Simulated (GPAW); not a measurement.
# Local fields in the sheet polarisability of AsP (buckled honeycomb monolayer), part 2 of 2

Aim: the sheet polarisability of AsP (buckled honeycomb monolayer), with and without local fields.

GPAW 26.7.0; PBE and many-body steps on it, plane waves.

So far. Step 3 (RPA response): The static value is 3.96. Step 4 (RPA response, local-field cutoff (21×21×1 mesh, 168 …): The static value is 4.49.

## 5. RPA response, fewer bands (21×21×1 mesh, 10 bands, screening to 50 eV, broadening 0.2 eV)

Level of this step: linear response, RPA, on PBE, plane waves, PAW (GPAW).

File run.py:

```python
import json
import numpy as np
from gpaw.mpi import world
from gpaw.response.df import DielectricFunction

df = DielectricFunction('full.gpw',
    ecut=50,
    nbands=10,
    eta=0.2,
    frequencies={'type': 'nonlinear', 'domega0': 0.05, 'omega2': 10.0},
    intraband=False,
    truncation='2D',
    txt='df.txt')
res = {'optical': {}, 'eels': []}
for d in 'x':
    y0, y = df.get_polarizability(direction=d, xc='RPA', filename=None)
    res['optical'][d] = [y0.real, y0.imag, y.real, y.imag]
res['w'] = df.get_frequencies()
for q_c in []:
    res['eels'].append(df.get_eels_spectrum(q_c=q_c, xc='RPA', filename=None))

if world.rank == 0:
    with open('result.json', 'w') as f:
        json.dump(res, f, default=lambda x: x.tolist())
```

Command:

```sh
$ mpirun -n 4 gpaw python run.py
```

Numbers of over 12 decimals in the logs are rounded to 6 here.

What it wrote:

```text
Using integrator: PointIntegrator
NonLinearFrequencyDescriptor(from 0.000 to 23.082 eV, 237 points)
Nonperiodic BCs:  [False False  True]
Using integrator: PointIntegrator
NonLinearFrequencyDescriptor(from 0.000 to 23.082 eV, 237 points)
Nonperiodic BCs:  [False False  True]

Calculating chi0 body with:
    Ground state adapter containing:
    Number of spins: 1
    Number of kpoints: 441
    Number of irreducible kpoints: 48
    Number of completely occupied states: 5
    Number of partially occupied states: 5
    Occupied states memory: 1.483154296875 M / cpu

    Linear response parametrization:
    q_c: [0.0, 0.0, 0.0]
    Number of frequency points: 237
    Planewave cutoff: 50.0
    Number of bands: 10
    Number of planewaves: 81
    Broadening (eta): 0.2
    comm.size: 4
    kncomm.size: 4
    blockcomm.size: 1

    Memory estimate of potentially large arrays:
        chi0_wGG: 23.726761 M / cpu
Integrating chi0 body.

Symmetries of q_c:
    Direct symmetries (Uq -> q): 6
    Indirect symmetries (TUq -> q): 6
In total 12 allowed symmetries.

  [... matrices ...]
48 groups of equivalent kpoints. 89.115646% reduction.

Integral kind: spectral function

Calculating chi0 optical extensions with:
    Ground state adapter containing:
    Number of spins: 1
    Number of kpoints: 441
    Number of irreducible kpoints: 48
    Number of completely occupied states: 5
    Number of partially occupied states: 5
    Occupied states memory: 1.483154296875 M / cpu

    Linear response parametrization:
    Number of frequency points: 237
    Planewave cutoff: 50.0
    Number of bands: 10
    Number of planewaves: 81
    Broadening (eta): 0.2
Integrating chi0 head and wings.

Symmetries of q_c:
    Direct symmetries (Uq -> q): 6
    Indirect symmetries (TUq -> q): 6
In total 12 allowed symmetries.

  [... matrices ...]
48 groups of equivalent kpoints. 89.115646% reduction.

Integral kind: spectral function wings
```

It took 3.9 s on 4 MPI ranks of Arm Neoverse V1, shared host; peak memory 0.52 GiB; 15 s of CPU time.

Numbers from this step:

- static polarisability of the sheet (Å): 3.853
- the same without local fields: 4.363

## 6. RPA response, scissors (21×21×1 mesh, 168 bands, screening to 50 eV, broadening 0.2 eV)

Changes to run.py since step 5:

```diff
@@ -7,3 +7,3 @@
     ecut=50,
-    nbands=10,
+    nbands=168,
     eta=0.2,
@@ -12,2 +12,3 @@
     truncation='2D',
+    eshift=1.5,
     txt='df.txt')
```

Command:

```sh
$ mpirun -n 4 gpaw python run.py
```

What it wrote:

```text
Using integrator: PointIntegrator
NonLinearFrequencyDescriptor(from 0.000 to 83.949 eV, 376 points)
Nonperiodic BCs:  [False False  True]
Using integrator: PointIntegrator
NonLinearFrequencyDescriptor(from 0.000 to 83.949 eV, 376 points)
Nonperiodic BCs:  [False False  True]

Calculating chi0 body with:
    Ground state adapter containing:
    Number of spins: 1
    Number of kpoints: 441
    Number of irreducible kpoints: 48
    Number of completely occupied states: 5
    Number of partially occupied states: 5
    Occupied states memory: 1.483154296875 M / cpu

[...]
Number of spins: 1
    Number of kpoints: 441
    Number of irreducible kpoints: 48
    Number of completely occupied states: 5
    Number of partially occupied states: 5
    Occupied states memory: 1.483154296875 M / cpu

    Linear response parametrization:
    Number of frequency points: 376
    Planewave cutoff: 50.0
    Number of bands: 168
    Number of planewaves: 81
    Broadening (eta): 0.2
Integrating chi0 head and wings.

Symmetries of q_c:
    Direct symmetries (Uq -> q): 6
    Indirect symmetries (TUq -> q): 6
In total 12 allowed symmetries.

  [... matrices ...]
48 groups of equivalent kpoints. 89.115646% reduction.

Integral kind: spectral function wings
```

The job ended after 13 s (4 MPI ranks; peak memory 1.5 GiB).

Numbers from this step:

```
static polarisability of the sheet (Å) : 2.916
the same without local fields          : 3.249
```

The static value is 2.92.

## 7. RPA response, no empty band (21×21×1 mesh, 5 bands, screening to 30 eV, broadening 0.2 eV)

Changes to run.py since step 6:

```diff
@@ -6,4 +6,4 @@
 df = DielectricFunction('full.gpw',
-    ecut=50,
-    nbands=168,
+    ecut=30,
+    nbands=5,
     eta=0.2,
@@ -12,3 +12,2 @@
     truncation='2D',
-    eshift=1.5,
     txt='df.txt')
```

Command:

```sh
$ mpirun -n 4 gpaw python run.py
```

What it wrote:

```text
Using integrator: PointIntegrator
NonLinearFrequencyDescriptor(from 0.000 to 13.724 eV, 176 points)
Nonperiodic BCs:  [False False  True]
Using integrator: PointIntegrator
NonLinearFrequencyDescriptor(from 0.000 to 13.724 eV, 176 points)
Nonperiodic BCs:  [False False  True]

Calculating chi0 body with:
    Ground state adapter containing:
    Number of spins: 1
    Number of kpoints: 441
    Number of irreducible kpoints: 48
    Number of completely occupied states: 5
    Number of partially occupied states: 5
    Occupied states memory: 1.483154296875 M / cpu

[...]
Number of spins: 1
    Number of kpoints: 441
    Number of irreducible kpoints: 48
    Number of completely occupied states: 5
    Number of partially occupied states: 5
    Occupied states memory: 1.483154296875 M / cpu

    Linear response parametrization:
    Number of frequency points: 176
    Planewave cutoff: 30.0
    Number of bands: 5
    Number of planewaves: 53
    Broadening (eta): 0.2
Integrating chi0 head and wings.

Symmetries of q_c:
    Direct symmetries (Uq -> q): 6
    Indirect symmetries (TUq -> q): 6
In total 12 allowed symmetries.

  [... matrices ...]
48 groups of equivalent kpoints. 89.115646% reduction.

Integral kind: spectral function wings
```

Run time: 3.4 s. Hardware: 4 MPI ranks; peak memory 0.51 GiB.

Numbers from this step:

- static polarisability of the sheet (Å): 0
- the same without local fields: 0

The run ended normally, though the input holds a fault or crude settings.

The fault put into this input: no empty band.

## 8. The runs together

Times are wall times on 4 MPI ranks of Arm Neoverse V1, shared host, good to a factor of about two.

The polarisability of a sheet is α = (ε − 1) L / 4π, with L the height of the cell, and does not depend on L.

```
                                                                                              run  static polarisability (Å)  without local fields     time
                                                                                     RPA response                       3.96                  4.49  2.2 min
RPA response, local-field cutoff (21×21×1 mesh, 168 bands, screening to 15 eV, broadening 0.2 eV)                       4.49                  4.49     33 s
        RPA response, fewer bands (21×21×1 mesh, 10 bands, screening to 50 eV, broadening 0.2 eV)                       3.85                  4.36    3.9 s
          RPA response, scissors (21×21×1 mesh, 168 bands, screening to 50 eV, broadening 0.2 eV)                       2.92                  3.25     13 s
```

## 9. Summary of results

```yaml
rpa_response: static polarisability (Å) 3.96
rpa_response_local_field_cutoff_21x21x1_mesh_168_bands_screening_to_15_ev_broadening_0p2_ev: static polarisability (Å) 4.49
rpa_response_fewer_bands_21x21x1_mesh_10_bands_screening_to_50_ev_broadening_0p2_ev: static polarisability (Å) 3.85
rpa_response_scissors_21x21x1_mesh_168_bands_screening_to_50_ev_broadening_0p2_ev: static polarisability (Å) 2.92
```

In words: In the optical limit the electronic static polarisability (Å) is 3.96, against 4.49 without local fields. RPA response, local-field cutoff (21×21×1 mesh, 168 bands, screening to 15 eV, broadening 0.2 eV): static polarisability (Å) = 4.49. RPA response, fewer bands (21×21×1 mesh, 10 bands, screening to 50 eV, broadening 0.2 eV): static polarisability (Å) = 3.85. RPA response, scissors (21×21×1 mesh, 168 bands, screening to 50 eV, broadening 0.2 eV): static polarisability (Å) = 2.92. ε(0) converges slowly with a Γ-centred mesh, and this one is not shown settled. Unless a shift is named, the levels are those of the density functional, and only a kernel with a long-range part can bind an exciton.

[Paths, hosts, dates, memory and timing lines, banners, echoed tables and standing remarks are left out of the program output.]

[Logs are printed without paths, hosts, clocks, repeated set-up lines and the standing remarks that a program may print on its own settings, such as how far it seeks lower states.]

[Runs of the session that timed out or met a known fault of the program may be left out.]

[Hosts, paths, dates, database ids (printed as entryN), source tags and the programs' standing remarks are cut or masked in the printed files.]
